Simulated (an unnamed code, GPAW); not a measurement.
**Ballistic transport through tolane-4,4'-dithiol between two Pd chains, from relaxation to T(E)**

How well does tolane-4,4'-dithiol between two Pd chains conduct once its atoms have relaxed, and how much do cheaper levels lose?

Main program and level: GPAW 26.7.0 and the unnamed code; unnamed-code plane waves; relaxation of the junction with the lead ends held, in the first sound run; inputs show where later runs differ.

## (1) The structure

The cell holds 40 atoms: 16 Pd, 2 S, 8 H and 14 C. Cell: a = 12.469 Å, b = 13.733 Å, c = 52.754 Å, α = 90.0°, β = 90.0°, γ = 90.0°. Regions: left lead, 8 atoms (8 Pd); channel, 24 atoms (2 S, 8 H and 14 C); right lead, 8 atoms (8 Pd). Vacuum lies along a and b. The structure is stacked along c, and the current runs across the ab planes.

## (2) Relaxation

Transmission follows bond lengths closely, so the atoms between the held lead ends are relaxed first, from a slightly shaken start that lets symmetry break.

input.yaml reads:

```yaml
crystal:
  lattice:
    - [12.4688984771, 0.0, 0.0]
    - [0.0, 13.7330482182, 0.0]
    - [0.0, 0.0, 52.7538591234]
  atoms:
    - { symbol: Pd, position: [0.5, 0.5, 0.023694949] }
    - { symbol: Pd, position: [0.5, 0.5, 0.0710848469] }
    - { symbol: Pd, position: [0.5, 0.5, 0.1184747449] }
    - { symbol: Pd, position: [0.5, 0.5, 0.1658646428] }
    - { symbol: Pd, position: [0.5, 0.5, 0.2132545407] }
    - { symbol: Pd, position: [0.5, 0.5, 0.2606444387] }
    - { symbol: Pd, position: [0.4972521415, 0.4976640221, 0.3076037004] }
    - { symbol: Pd, position: [0.501849381, 0.4977326182, 0.3548407495] }
    - { symbol: S, position: [0.3922875474, 0.3870522337, 0.3769701351] }
    - { symbol: H, position: [0.5920416297, 0.4134683375, 0.4053136486] }
    - { symbol: C, position: [0.4249290063, 0.3848280118, 0.4098813083] }
    - { symbol: C, position: [0.5258153312, 0.4024981208, 0.4186136033] }
    - { symbol: H, position: [0.2616753306, 0.3576541921, 0.4228394095] }
    - { symbol: C, position: [0.344089407, 0.3708536604, 0.4282172995] }
    - { symbol: C, position: [0.5511495938, 0.401833556, 0.4444769111] }
    - { symbol: H, position: [0.6380755433, 0.4145571607, 0.4505515006] }
    - { symbol: C, position: [0.3665476132, 0.3729778147, 0.4534763086] }
    - { symbol: C, position: [0.4652274049, 0.386992204, 0.462949797] }
    - { symbol: H, position: [0.3001957599, 0.3606570929, 0.4679225957] }
    - { symbol: C, position: [0.496403686, 0.3870862537, 0.4886748898] }
    - { symbol: C, position: [0.518733387, 0.3907340713, 0.5097220303] }
    - { symbol: C, position: [0.5418705676, 0.3944838487, 0.5374977187] }
    - { symbol: H, position: [0.5787017461, 0.2347942754, 0.5393080786] }
    - { symbol: H, position: [0.5073642255, 0.5424561071, 0.5426047415] }
    - { symbol: C, position: [0.5715353919, 0.3058500802, 0.5503362995] }
    - { symbol: C, position: [0.5259223196, 0.477400981, 0.5505070806] }
    - { symbol: C, position: [0.5927090321, 0.3052867093, 0.5751168168] }
    - { symbol: C, position: [0.5549343793, 0.4745583233, 0.5770724821] }
    - { symbol: H, position: [0.6203848828, 0.2359601013, 0.585042863] }
    - { symbol: H, position: [0.5451573896, 0.5463454419, 0.5867013984] }
    - { symbol: C, position: [0.5831660749, 0.3880391874, 0.589734949] }
    - { symbol: S, position: [0.6140093587, 0.3907071159, 0.6226601913] }
    - { symbol: Pd, position: [0.5021595655, 0.5012276687, 0.6444392989] }
    - { symbol: Pd, position: [0.503486314, 0.5018871649, 0.6918715899] }
    - { symbol: Pd, position: [0.5, 0.5, 0.7393555613] }
    - { symbol: Pd, position: [0.5, 0.5, 0.7867454593] }
    - { symbol: Pd, position: [0.5, 0.5, 0.8341353572] }
    - { symbol: Pd, position: [0.5, 0.5, 0.8815252551] }
    - { symbol: Pd, position: [0.5, 0.5, 0.9289151531] }
    - { symbol: Pd, position: [0.5, 0.5, 0.976305051] }
kpoints:
  mp_grid: { grid: [1, 1, 2] }
hamiltonian:
  xc: pbe
scf:
  occupations: { method: fermi_dirac, width: 0.1 }
relax:
  f_tol: 0.03
  max_steps: 80
  constraints: [{ sites: [0, 1, 2, 3, 4, 5, 34, 35, 36, 37, 38, 39] }]
```

Started as:

```bash
> dft run input.yaml --threads 4 --pin off --max-ram 8192MiB --backend cpu --events-out ev --progress --plain --runs-dir out
```

Numbers of over 12 decimals in the logs are rounded to 6 here.

The program printed:

```text
projector tables: rebuilt, as memory chose (as under --projector-tables rebuilt)
Engine: dft, aarch64-unknown-linux-gnu
Pseudopotentials: kind: paw
Pseudopotential: Pd, paw, valence charge 18, recommended cutoff 420 eV (normal), Pd.paw
Pseudopotential: S, paw, valence charge 6, recommended cutoff 420 eV (normal), S.paw
Pseudopotential: H, paw, valence charge 1, recommended cutoff 420 eV (normal), H.paw
Pseudopotential: C, paw, valence charge 4, recommended cutoff 420 eV (normal), C.paw
Functional definition: PBE
  parameter kappa = 0.804
  parameter beta = 0.066725
  exchange = pbe_x(kappa = kappa, mu = beta*pi^2/3)
  correlation = pbe_c(beta = beta)
Crystal: 40 atoms, lattice volume = 9033.359 Å³
Basis set: ecut = 420 eV, 176457 PW (Γ), exchange–correlation on 180×192×720 points (8 copies of the dense FFT grid, shifted against one another)
Bands: 222, of which v1, the nominal top of the filled ones, is band 182 counted from 1 (181 counted from 0)
Symmetry: 1 space group operations
Space group: P1 (ITA 1), of the structure as read, at distance tolerance 2.1e-4 Å
k-points: 2
Non-local potential: Pd, projectors of the file, l = 0: 2, l = 1: 2, l = 2: 2, l = 3: 1
Non-local potential: S, projectors of the file, l = 0: 2, l = 1: 2, l = 2: 2
Non-local potential: H, projectors of the file, l = 0: 2, l = 1: 1
Non-local potential: C, projectors of the file, l = 0: 2, l = 1: 2, l = 2: 1
PAW form: soft (Blöchl's): semilocal exchange-correlation on the pseudo side does not see the compensation charge
PAW one-centre angular grid: Pd, 590 points (default); XC on 64 Gauss nodes
PAW one-centre angular grid: S, 110 points (default); XC on 64 Gauss nodes
PAW one-centre angular grid: H, 110 points (default); XC on 64 Gauss nodes
PAW one-centre angular grid: C, 110 points (default); XC on 64 Gauss nodes
Initial density: superposition of atomic densities (neutral atoms: chi_scale 0, normalization atom), corrected by the library's trained network
Initial wavefunctions: pseudopotential atomic-orbital guess
Functional: x = pbe(κ = 0.804, μ = 0.219515), c = pbe(β = 0.066725)
SCF iter   1: F=—  HF=-116966.935228 eV  |F-HF|=—  |Δ(HF+E_count)|=         —  Δρ=3.57e-3  dr2=2.07e0  ethr=1.77e-3  ⟨swp⟩=18.5  Hψ=2592  notcnv=0  defer=39
preconditioner: auto → LDOS  [metal: Δε(μ)=0.084 eV  Ē_g=5.980 eV  σ=0.100 eV  W_gap=0.21  n_scr=638 (ndim 8)  ℏωp=6.0 eV  f_vac=0.863  D(μ)=50.75/eV (n_scr^D=144)  β→1.0]
SCF iter   2: F=—  HF=-116966.760132 eV  |F-HF|=—  |Δ(HF+E_count)|=   1.75e-1  Δρ=2.38e-3  dr2=5.07e-1  ethr=5.69e-4  ⟨swp⟩=4.0  Hψ=752  notcnv=0  defer=34
SCF iter   3: F=—  HF=-116966.767468 eV  |F-HF|=—  |Δ(HF+E_count)|=   7.34e-3  Δρ=9.84e-4  dr2=1.47e-1  ethr=1.39e-4  ⟨swp⟩=2.0  Hψ=688  notcnv=0  defer=34
SCF iter   4: F=—  HF=-116966.753385 eV  |F-HF|=—  |Δ(HF+E_count)|=   1.41e-2  Δρ=3.25e-4  dr2=1.84e-2  ethr=4.03e-5  ⟨swp⟩=2.0  Hψ=524  notcnv=0  defer=34
SCF iter   5: F=—  HF=-116966.753262 eV  |F-HF|=—  |Δ(HF+E_count)|=   1.23e-4  Δρ=1.81e-4  dr2=6.32e-3  ethr=5.07e-6  ⟨swp⟩=2.0  Hψ=658  notcnv=0  defer=34
SCF iter   6: F=—  HF=-116966.753825 eV  |F-HF|=—  |Δ(HF+E_count)|=   5.62e-4  Δρ=1.01e-4  dr2=1.97e-3  ethr=1.74e-6  ⟨swp⟩=2.0  Hψ=518  notcnv=0  defer=34
SCF iter   7: F=—  HF=-116966.754328 eV  |F-HF|=—  |Δ(HF+E_count)|=   5.03e-4  Δρ=5.71e-5  dr2=5.70e-4  ethr=5.42e-7  ⟨swp⟩=2.0  Hψ=412  notcnv=0  defer=34
SCF iter   8: F=—  HF=-116966.754556 eV  |F-HF|=—  |Δ(HF+E_count)|=   2.28e-4  Δρ=2.94e-5  dr2=1.56e-4  ethr=1.57e-7  ⟨swp⟩=2.0  Hψ=628  notcnv=0  defer=34
SCF iter   9: F=-116966.754683 eV  HF=-116966.754642 eV  |F-HF|=4.13e-5  |Δ(HF+E_count)|=   8.62e-5  Δρ=1.09e-5  dr2=1.83e-5  ethr=6.18e-9  ⟨swp⟩=4.0  Hψ=1609  notcnv=0
SCF 1 converged in 9 iterations: F = -116966.754683 eV  dr2 = 1.83e-5
  greatest PAW one-centre occupation: 0.999 electrons in one spin orbital (limit 2), on the Pd atom at site 33 (counted from 0), in its partial waves of l = 0
relax step   1: F+E_penalty+E_count = -116966.75468337 eV  Δ(F+E_penalty+E_count) = +0.000e0 eV  max|allowed force component| = 1.027e1 eV/Å  Δτ_max = 0.0000 Å  (9 SCF iters, dr2 threshold 2.25e-5 eV, accepted)
Initial density: handed on by an earlier stage of this run
Initial wavefunctions: those handed on with the density
iter 1 solved again at ethr=1.11e-3 eV; its pass at ethr=3.10e-3 eV (dr2=4.04e0 eV) is discarded
SCF iter   1: F=—  HF=-116968.602223 eV  |F-HF|=—  |Δ(HF+E_count)|=         —  Δρ=6.00e-3  dr2=3.99e0  ethr=1.11e-3  ⟨swp⟩=1.0  Hψ=1603  notcnv=0  defer=38
preconditioner: auto → LDOS  [metal: Δε(μ)=0.031 eV  Ē_g=6.014 eV  σ=0.100 eV  W_gap=0.08  n_scr=638 (ndim 8)  ℏωp=6.0 eV  f_vac=0.862  D(μ)=55.51/eV (n_scr^D=168)  β→1.0]
SCF iter   2: F=—  HF=-116968.273738 eV  |F-HF|=—  |Δ(HF+E_count)|=   3.28e-1  Δρ=2.29e-3  dr2=7.04e-1  ethr=1.10e-3  ⟨swp⟩=5.0  Hψ=685  notcnv=0  defer=38
SCF iter   3: F=—  HF=-116968.118418 eV  |F-HF|=—  |Δ(HF+E_count)|=   1.55e-1  Δρ=8.14e-4  dr2=1.00e-1  ethr=1.93e-4  ⟨swp⟩=3.0  Hψ=972  notcnv=0  defer=41
SCF iter   4: F=—  HF=-116968.105139 eV  |F-HF|=—  |Δ(HF+E_count)|=   1.33e-2  Δρ=2.62e-4  dr2=1.32e-2  ethr=2.76e-5  ⟨swp⟩=2.0  Hψ=651  notcnv=0  defer=41
SCF iter   5: F=—  HF=-116968.105336 eV  |F-HF|=—  |Δ(HF+E_count)|=   1.97e-4  Δρ=1.22e-4  dr2=3.70e-3  ethr=3.62e-6  ⟨swp⟩=2.0  Hψ=576  notcnv=0  defer=41
SCF iter   6: F=—  HF=-116968.106103 eV  |F-HF|=—  |Δ(HF+E_count)|=   7.67e-4  Δρ=7.12e-5  dr2=1.13e-3  ethr=1.02e-6  ⟨swp⟩=2.0  Hψ=489  notcnv=0  defer=41
SCF iter   7: F=—  HF=-116968.106362 eV  |F-HF|=—  |Δ(HF+E_count)|=   2.59e-4  Δρ=3.61e-5  dr2=2.58e-4  ethr=3.11e-7  ⟨swp⟩=2.0  Hψ=515  notcnv=0  defer=41
SCF iter   8: F=—  HF=-116968.106483 eV  |F-HF|=—  |Δ(HF+E_count)|=   1.22e-4  Δρ=1.94e-5  dr2=7.14e-5  ethr=7.08e-8  ⟨swp⟩=2.0  Hψ=540  notcnv=0  defer=41
SCF iter   9: F=-116968.106544 eV  HF=-116968.106514 eV  |F-HF|=3.04e-5  |Δ(HF+E_count)|=   3.02e-5  Δρ=9.73e-6  dr2=1.58e-5  ethr=1.96e-8  ⟨swp⟩=4.0  Hψ=1267  notcnv=0
SCF 2 converged in 9 iterations: F = -116968.106544 eV  dr2 = 1.58e-5
relax step   2: F+E_penalty+E_count = -116968.10654396 eV  Δ(F+E_penalty+E_count) = -1.352e0 eV  max|allowed force component| = 2.531e0 eV/Å  Δτ_max = 0.1780 Å  (9 SCF iters, dr2 threshold 1.00e-4 eV, accepted)
iter 1 solved again at ethr=2.90e-4 eV; its pass at ethr=3.10e-3 eV (dr2=1.06e0 eV) is discarded
SCF iter   1: F=—  HF=-116968.589059 eV  |F-HF|=—  |Δ(HF+E_count)|=         —  Δρ=4.40e-3  dr2=1.06e0  ethr=2.90e-4  ⟨swp⟩=1.0  Hψ=1574  notcnv=0  defer=34
[...]
SCF iter   1: F=—  HF=-116969.013605 eV  |F-HF|=—  |Δ(HF+E_count)|=         —  Δρ=2.78e-3  dr2=4.76e-1  ethr=1.34e-3  ⟨swp⟩=3.5  Hψ=863  notcnv=0  defer=34
preconditioner: auto → LDOS  [metal: Δε(μ)=0.022 eV  Ē_g=5.979 eV  σ=0.100 eV  W_gap=0.05  n_scr=638 (ndim 8)  ℏωp=6.0 eV  f_vac=0.862  D(μ)=54.28/eV (n_scr^D=156)  β→1.0]
SCF iter   2: F=—  HF=-116968.937536 eV  |F-HF|=—  |Δ(HF+E_count)|=   7.61e-2  Δρ=1.27e-3  dr2=2.30e-1  ethr=1.31e-4  ⟨swp⟩=3.0  Hψ=981  notcnv=0  defer=34
SCF iter   3: F=—  HF=-116968.868237 eV  |F-HF|=—  |Δ(HF+E_count)|=   6.93e-2  Δρ=1.92e-4  dr2=2.33e-3  ethr=6.33e-5  ⟨swp⟩=3.0  Hψ=792  notcnv=0  defer=34
SCF iter   4: F=—  HF=-116968.869316 eV  |F-HF|=—  |Δ(HF+E_count)|=   1.08e-3  Δρ=8.17e-5  dr2=6.44e-4  ethr=6.40e-7  ⟨swp⟩=3.0  Hψ=808  notcnv=0  defer=34
SCF iter   5: F=—  HF=-116968.869343 eV  |F-HF|=—  |Δ(HF+E_count)|=   2.67e-5  Δρ=2.00e-5  dr2=5.98e-5  ethr=1.77e-7  ⟨swp⟩=2.0  Hψ=712  notcnv=0  defer=34
SCF iter   6: F=—  HF=-116968.869706 eV  |F-HF|=—  |Δ(HF+E_count)|=   3.64e-4  Δρ=1.43e-5  dr2=2.45e-5  ethr=1.64e-8  ⟨swp⟩=2.0  Hψ=604  notcnv=0  defer=34
SCF iter   7: F=—  HF=-116968.869730 eV  |F-HF|=—  |Δ(HF+E_count)|=   2.33e-5  Δρ=6.64e-6  dr2=7.73e-6  ethr=6.72e-9  ⟨swp⟩=2.0  Hψ=421  notcnv=0  defer=34
SCF iter   8: F=—  HF=-116968.869742 eV  |F-HF|=—  |Δ(HF+E_count)|=   1.19e-5  Δρ=2.83e-6  dr2=1.25e-6  ethr=2.12e-9  ⟨swp⟩=2.0  Hψ=542  notcnv=0  defer=34
SCF iter   9: F=—  HF=-116968.869747 eV  |F-HF|=—  |Δ(HF+E_count)|=   5.69e-6  Δρ=1.32e-6  dr2=2.75e-7  ethr=3.44e-10  ⟨swp⟩=2.0  Hψ=545  notcnv=0  defer=34
SCF iter  10: F=-116968.869749 eV  HF=-116968.869749 eV  |F-HF|=4.06e-7  |Δ(HF+E_count)|=   1.32e-6  Δρ=6.76e-7  dr2=7.89e-8  ethr=2.75e-11  ⟨swp⟩=4.5  Hψ=1395  notcnv=0
SCF 29 converged in 10 iterations: F = -116968.869749 eV  dr2 = 7.89e-8
relax step  29: F+E_penalty+E_count = -116968.86974894 eV  Δ(F+E_penalty+E_count) = -4.876e-4 eV  max|allowed force component| = 2.631e-2 eV/Å  Δτ_max = 0.0762 Å  (10 SCF iters, accepted)
SCF converged after 10 iterations
Free energy (F): -116968.869749 eV
Harris-Foulkes:  -116968.869749 eV  (|F-HF|=4.06e-7)
Internal energy: -116967.160192 eV  (E = F + TS)
E sigma→0 (E₀):  -116968.014970 eV
Entropy (-TS):   -1.709557 eV (-42.739 meV/atom)
Fermi energy:    -4.244870 eV
--- Per-component energies (eV) ---
  E_band       = -9692.319343
  E_kinetic    = 9811.244244
  E_local      = -138479.572674  (includes V_loc(G=0)·N_el)
  E_nonlocal   = 3971.270448
  E_hartree    = 62421.261449
  E_xc         = -3580.379607
  E_vxc        = -4403.907979  (∫ρ·V_xc dr)
  E_paw        = -62632.401766  (= ΣΔE_a)
  E_vpaw       = -5433.865266  (= ΣTr[D̂ρ^β])
  E_aug_tail   = -0.007530  (compensation charges beyond the density's cutoff)
  E_ewald      = 11521.425244
  E_smearing   = -1.709557  (= −TS)
  E_closure    = 0.000000  (closes the sum)
  Σ components = -116968.869749   (vs F -116968.869749, Δ=0.00e0)
--- Forces (eV/Å), atoms counted from 1 ---
  atom   1  Pd    -0.00090688     0.00034341    -0.00736217
  atom   2  Pd    -0.00258364     0.00062771     0.00645836
  atom   3  Pd    -0.00423145     0.00052787    -0.00656073
  atom   4  Pd    -0.01293710     0.00018224     0.01909354
  atom   5  Pd    -0.01568543    -0.00108891     0.08632614
  atom   6  Pd     0.02796456    -0.00830793    -0.06441675
  atom   7  Pd     0.01872731    -0.00315002    -0.02630997
  atom   8  Pd    -0.00761459     0.00528098    -0.00691168
  atom   9  S      0.00425171    -0.00086296    -0.00834310
  atom  10  H     -0.00660602     0.00257130    -0.00068018
  atom  11  C      0.00719497    -0.02039398     0.01314840
  atom  12  C     -0.00367517     0.00811855    -0.00326300
  atom  13  H      0.00870229    -0.00069177     0.00346559
  atom  14  C      0.00568436     0.01033321    -0.00348044
  atom  15  C     -0.00471442     0.00248342     0.00160153
  atom  16  H     -0.00954570     0.00013798    -0.00203249
  atom  17  C      0.00058239    -0.00103718     0.00173024
  atom  18  C      0.00464191     0.00005937    -0.01024489
  atom  19  H      0.00423421    -0.00204761    -0.00061505
  atom  20  C     -0.00387522     0.00561519     0.00572173
  atom  21  C      0.00143855     0.00217238    -0.00514811
  atom  22  C     -0.00326063    -0.01226020     0.00478800
  atom  23  H     -0.00027550     0.00144117    -0.00296810
  atom  24  H      0.00170877    -0.00154980     0.00107836
  atom  25  C      0.00134717     0.00447538     0.00452736
  atom  26  C      0.00291647     0.00681700     0.00058209
  atom  27  C     -0.00051790     0.00167639    -0.00145017
  atom  28  C     -0.00376878     0.00020626    -0.00792324
  atom  29  H     -0.00178741     0.00071947    -0.00039895
  atom  30  H     -0.00007043    -0.00208967     0.00279636
  atom  31  C      0.00095430     0.00109349    -0.00091363
  atom  32  S     -0.00077849    -0.00026141     0.00196297
  atom  33  Pd     0.00340887    -0.00020592     0.00464729
  atom  34  Pd    -0.00889062     0.00569679     0.01484137
  atom  35  Pd    -0.02768959     0.01930190     0.08597287
  atom  36  Pd     0.01005303    -0.01173953    -0.08768987
  atom  37  Pd     0.00915264    -0.00940735    -0.02088287
  atom  38  Pd     0.00341642    -0.00289775     0.00832881
  atom  39  Pd     0.00214560    -0.00144371    -0.00679418
  atom  40  Pd     0.00087344    -0.00043964     0.00733209
  max |Σ_I F_I| component: 1.60e-5 eV/Å
--- Relaxed structure (29 steps of the walk, 29 accepted, 0 SCFs on fresh bases) ---
  F+E_penalty+E_count = -116968.86974894 eV   max|allowed force component| = 2.631e-2 eV/Å
  atoms:
    - { symbol: Pd, position: [0.5, 0.500000, 0.023695] }
    - { symbol: Pd, position: [0.5, 0.500000, 0.0710848469] }
    - { symbol: Pd, position: [0.5, 0.500000, 0.118475] }
    - { symbol: Pd, position: [0.5, 0.500000, 0.165865] }
    - { symbol: Pd, position: [0.5, 0.500000, 0.213255] }
    - { symbol: Pd, position: [0.5, 0.500000, 0.2606444387] }
    - { symbol: Pd, position: [0.435287, 0.504058, 0.305704] }
    - { symbol: Pd, position: [0.527045, 0.480397, 0.349284] }
    - { symbol: S, position: [0.401814, 0.521743, 0.376843] }
    - { symbol: H, position: [0.596671, 0.447666, 0.405375] }
    - { symbol: C, position: [0.436093, 0.507389, 0.408688] }
    - { symbol: C, position: [0.533959, 0.470550, 0.418501] }
    - { symbol: H, position: [0.280212, 0.564364, 0.419426] }
    - { symbol: C, position: [0.356280, 0.536046, 0.426483] }
    - { symbol: C, position: [0.551010, 0.463288, 0.444382] }
    - { symbol: H, position: [0.627055, 0.434833, 0.451388] }
    - { symbol: C, position: [0.373347, 0.529025, 0.452284] }
    - { symbol: C, position: [0.471497, 0.492408, 0.462224] }
    - { symbol: H, position: [0.310702, 0.551848, 0.465409] }
    - { symbol: C, position: [0.488101, 0.485857, 0.488583] }
    - { symbol: C, position: [0.500067, 0.481406, 0.511768] }
    - { symbol: C, position: [0.516653, 0.475403, 0.538137] }
    - { symbol: H, position: [0.674377, 0.409463, 0.535067] }
    - { symbol: H, position: [0.363893, 0.539023, 0.548863] }
    - { symbol: C, position: [0.613152, 0.435601, 0.548143] }
    - { symbol: C, position: [0.438747, 0.508294, 0.555924] }
    - { symbol: C, position: [0.630336, 0.429522, 0.573956] }
    - { symbol: C, position: [0.456113, 0.502383, 0.581817] }
    - { symbol: H, position: [0.705082, 0.398646, 0.581063] }
    - { symbol: H, position: [0.394784, 0.528454, 0.594900] }
    - { symbol: C, position: [0.552554, 0.462904, 0.591691] }
    - { symbol: S, position: [0.587406, 0.450667, 0.623565] }
    - { symbol: Pd, position: [0.468622, 0.506572, 0.650963] }
    - { symbol: Pd, position: [0.548467, 0.459185, 0.694481] }
    - { symbol: Pd, position: [0.5, 0.500000, 0.739356] }
    - { symbol: Pd, position: [0.5, 0.500000, 0.786745] }
    - { symbol: Pd, position: [0.5, 0.500000, 0.834135] }
    - { symbol: Pd, position: [0.5, 0.500000, 0.881525] }
    - { symbol: Pd, position: [0.5, 0.500000, 0.928915] }
    - { symbol: Pd, position: [0.5, 0.500000, 0.976305] }
```

Wall time 75 min (4 threads of Arm Neoverse N1, shared host); peak memory 7.6 GiB.

The steps of the relaxation (22 of 29):

```csv
step,energy less that of the first step (eV),largest force component (eV/Å)
1,0.0000,10.2715
2,-1.3519,2.5310
4,-1.6915,0.4083
5,-1.7585,0.1504
6,-1.8177,0.1097
8,-1.8742,0.0990
9,-1.8844,0.1053
10,-1.8993,0.0827
12,-1.9172,0.1989
13,-1.9343,0.2534
14,-1.9561,0.2638
16,-2.0139,0.2142
17,-2.0420,0.1925
18,-2.0639,0.1637
20,-2.0908,0.0971
21,-2.0968,0.1250
22,-2.1001,0.1013
24,-2.1077,0.0495
25,-2.1096,0.0348
26,-2.1112,0.0281
28,-2.1146,0.0219
29,-2.1151,0.0263
```

The atoms that moved most (Å):

```csv
atom,dx,dy,dz,length
H13,0.231,2.839,-0.180,2.854
H23,1.193,2.399,-0.224,2.688
H19,0.131,2.626,-0.133,2.632
H29,1.056,2.234,-0.210,2.480
C14,0.152,2.269,-0.091,2.276
C17,0.085,2.143,-0.063,2.146
H30,-1.875,-0.246,0.433,1.940
C25,0.519,1.782,-0.116,1.859
```

Final coordinates:

```cif
data_structure
_symmetry_space_group_name_H-M 'P 1'
_symmetry_Int_Tables_number 1
_cell_length_a 12.4689
_cell_length_b 13.7330
_cell_length_c 52.7539
_cell_angle_alpha 90.000
_cell_angle_beta 90.000
_cell_angle_gamma 90.000
_cell_volume 9033.36
loop_
_atom_site_label
_atom_site_type_symbol
_atom_site_fract_x
_atom_site_fract_y
_atom_site_fract_z
_atom_site_occupancy
Pd1 Pd 0.50000 0.50000 0.02369 1
Pd2 Pd 0.50000 0.50000 0.07108 1
Pd3 Pd 0.50000 0.50000 0.11847 1
Pd4 Pd 0.50000 0.50000 0.16586 1
Pd5 Pd 0.50000 0.50000 0.21325 1
Pd6 Pd 0.50000 0.50000 0.26064 1
Pd7 Pd 0.43529 0.50406 0.30570 1
Pd8 Pd 0.52704 0.48040 0.34928 1
S9 S 0.40181 0.52174 0.37684 1
H10 H 0.59667 0.44767 0.40538 1
C11 C 0.43609 0.50739 0.40869 1
C12 C 0.53396 0.47055 0.41850 1
H13 H 0.28021 0.56436 0.41943 1
C14 C 0.35628 0.53605 0.42648 1
C15 C 0.55101 0.46329 0.44438 1
H16 H 0.62706 0.43483 0.45139 1
C17 C 0.37335 0.52902 0.45228 1
C18 C 0.47150 0.49241 0.46222 1
H19 H 0.31070 0.55185 0.46541 1
C20 C 0.48810 0.48586 0.48858 1
C21 C 0.50007 0.48141 0.51177 1
C22 C 0.51665 0.47540 0.53814 1
H23 H 0.67438 0.40946 0.53507 1
H24 H 0.36389 0.53902 0.54886 1
C25 C 0.61315 0.43560 0.54814 1
C26 C 0.43875 0.50829 0.55592 1
C27 C 0.63034 0.42952 0.57396 1
C28 C 0.45611 0.50238 0.58182 1
H29 H 0.70508 0.39865 0.58106 1
H30 H 0.39478 0.52845 0.59490 1
C31 C 0.55255 0.46290 0.59169 1
S32 S 0.58741 0.45067 0.62357 1
Pd33 Pd 0.46862 0.50657 0.65096 1
Pd34 Pd 0.54847 0.45919 0.69448 1
Pd35 Pd 0.50000 0.50000 0.73936 1
Pd36 Pd 0.50000 0.50000 0.78675 1
Pd37 Pd 0.50000 0.50000 0.83414 1
Pd38 Pd 0.50000 0.50000 0.88153 1
Pd39 Pd 0.50000 0.50000 0.92892 1
Pd40 Pd 0.50000 0.50000 0.97631 1
```

This step gave:

```
free energy         : -116968.8697 eV
smearing term TS    : 1.710 eV
symmetry operations : 1
```

The relaxation lowered the energy of the cell by 2.12 eV.

(Part 1 of 4 ends here.)

[Logs are printed without paths, hosts, clocks, repeated set-up lines and the standing remarks that a program may print on its own settings, such as how far it seeks lower states.]

[Hosts, paths, dates, database ids (printed as entryN), source tags and the programs' standing remarks are cut or masked in the printed files.]
